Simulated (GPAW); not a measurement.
## Al2SSe monolayer: dipole along the normal against field, fitted and tested on a withheld row

System: Al2SSe monolayer, 1 Se, 2 Al and 1 S in the cell. Cell as run: a = 3.681, b = 3.681, c = 18.828 Å, angles 90.0, 90.0, 120.0°, 4 atoms. From the study “Screening of a field by Al2SSe monolayer”.

Method: GPAW, PAW setups; layer in a repeated cell with vacuum, relaxation of atoms and in-plane cell; induced dipole against applied field (GPAW 26.7.0). Settings shared by all rows: cutoff 400 eV. The levels nearest the Fermi level on the mesh lie 2.08 eV apart, so the slab is gapped there: the smearing puts the Fermi level inside the gap, and from either face the ionisation energy is the work function plus 1.1 eV. Both are Kohn-Sham levels on the mesh, and semilocal gaps are too small, so the affinity tends to come out too large and the ionisation energy too small. The layer's cell and atoms come from the relaxation; spin-orbit coupling and temperature are left out.

Results; the value marked ? is withheld:

| field (V/Å) | dipole along the normal (e·Å) |
| --- | --- |
| -0.2 | -0.0895 |
| -0.1 | -0.0472 |
| -0.05 | -0.0261 |
| 0 | -0.0049 |
| 0.05 | 0.0162 |
| 0.1 | ? |
| 0.2 | 0.0797 |
| 0.3 | 0.1221 |

Q: Choose a law, fit it, and give the withheld dipole along the normal (field = 0.1 V/Å).

**Law.** In a weak field the induced dipole is proportional to the field, so the points should lie on a straight line whose intercept is the permanent dipole. In symbols, p = c0 + c1 F, with dipole along the normal in e·Å.

**Fit.** Least squares on 7 rows: the means are 0.0285714 for F and 0.00718571 for the value; the sums about the means are Sxx = 0.179286 and Sxy = 0.0758679. So c1 = Sxy/Sxx = 0.423167 and c0 = 0.00718571 − c1 × 0.0285714 = -0.0049048.

| field (V/Å) | computed | fit | computed − fit |
| --- | --- | --- | --- |
| -0.2 | -0.0895 | -0.08954 | 0.00004 |
| -0.1 | -0.0472 | -0.04722 | 0.00002 |
| -0.05 | -0.0261 | -0.02606 | -0.00004 |
| 0 | -0.0049 | -0.00490 | 0.00000 |
| 0.05 | 0.0162 | 0.01625 | -0.00005 |
| 0.2 | 0.0797 | 0.07973 | -0.00003 |
| 0.3 | 0.1221 | 0.12205 | 0.00005 |

The slope, 0.423 e Å²/V, is the response of the cell; times 14.40 eV Å it is a polarisability volume α of 6.09 Å³. Over the cell's area of 11.73 Å², 4πα/A = 6.53 Å, which in a slab model is d (1 − 1/ε).

**Prediction.** At field = 0.1 V/Å the law predicts 0.03741 e·Å. The computed value is 0.0374 e·Å, within one unit of its last digit of the prediction. The row lies between fitted rows, so this is an interpolation. The miss is of the size of the rounding of the printed values.

Measured cost of this study's runs, whether or not they are used above (GPAW, whole script, PBE, Al2SeS, 4 atoms, k-mesh 9×9, cutoff 400 eV): 8 runs, 22 to 64 s each, on 1 thread of Arm Neoverse V1, shared host.

[Hosts, paths, dates, database ids (printed as entryN), source tags and the programs' standing remarks are cut or masked in the printed files.]
